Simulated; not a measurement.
Computed results, one entry a study.

### TaAgB in the AlB2 type: lattice stability ahead of a resistivity run

The structure is hexagonal, space group P-6m2 (No. 187). Conventional cell: a = 3.970 Å, b = 3.970 Å, c = 3.040 Å, α = 90.00°, β = 90.00°, γ = 120.00°. Ta has 6 B at 2.75 Å and 6 Ag at 2.75 Å and 2 Ta at 3.04 Å nearest. Nearest to B lie 3 Ag at 2.29 Å and 6 Ta at 2.75 Å. Nearest to Ag lie 3 B at 2.29 Å and 6 Ta at 2.75 Å. Farther neighbours are not listed.

```xyz
3
Lattice="3.9696 0.0000 0.0000 -1.9848 3.4378 0.0000 0.0000 0.0000 3.0404" Properties=species:S:1:pos:R:3 pbc="T T T"
Ta    0.0000    0.0000    0.0000
B     0.0000    2.2918    1.5202
Ag    1.9848    1.1459    1.5202
```

- method: DFT PBE, scalar-relativistic, plane waves, PAW; PAW set soft_1
- program: unnamed code
- settings of one run: cutoff 420 eV, 6×6×8 k-mesh, Methfessel-Paxton occupations, smearing width 0.2 eV, 3×3×2 q-mesh, PAW set soft 1
- cost: 5 runs, 3.7 min in all on 4 threads of Arm Neoverse V1, shared host (the runs of this entry)
- notes: The structure was built from a prototype and need not be the compound’s stable phase. The program’s warnings: vibrations at or below zero. No spin–orbit coupling, which matters for Ta. The structure is a hand-built model. The structure was built by hand as an ordered model, and its stability against other phases was not tested.
- phonon run of the rows without a label of their own: PBE, q 3×3×2, k 6×6×8
- softest mode on the q mesh: -160 cm⁻¹ at q = (0.333, 0, 0)
- highest frequency, solved or plainly interpolated: 464 cm⁻¹

The lattice is dynamically unstable at this level: a mode at q = (0.333, 0, 0) is imaginary, 160i cm⁻¹, so no harmonic coupling constant or resistivity is defined for this structure. These meshes are coarse, and single modes of a metal can move by tens of cm⁻¹ with the k mesh. Spin–orbit coupling, left out here, matters for Ta.

[Logs are printed without paths, hosts, clocks, repeated set-up lines and the standing remarks that a program may print on its own settings, such as how far it seeks lower states.]

[Hosts, paths, dates, database ids (printed as entryN), source tags and the programs' standing remarks are cut or masked in the printed files.]
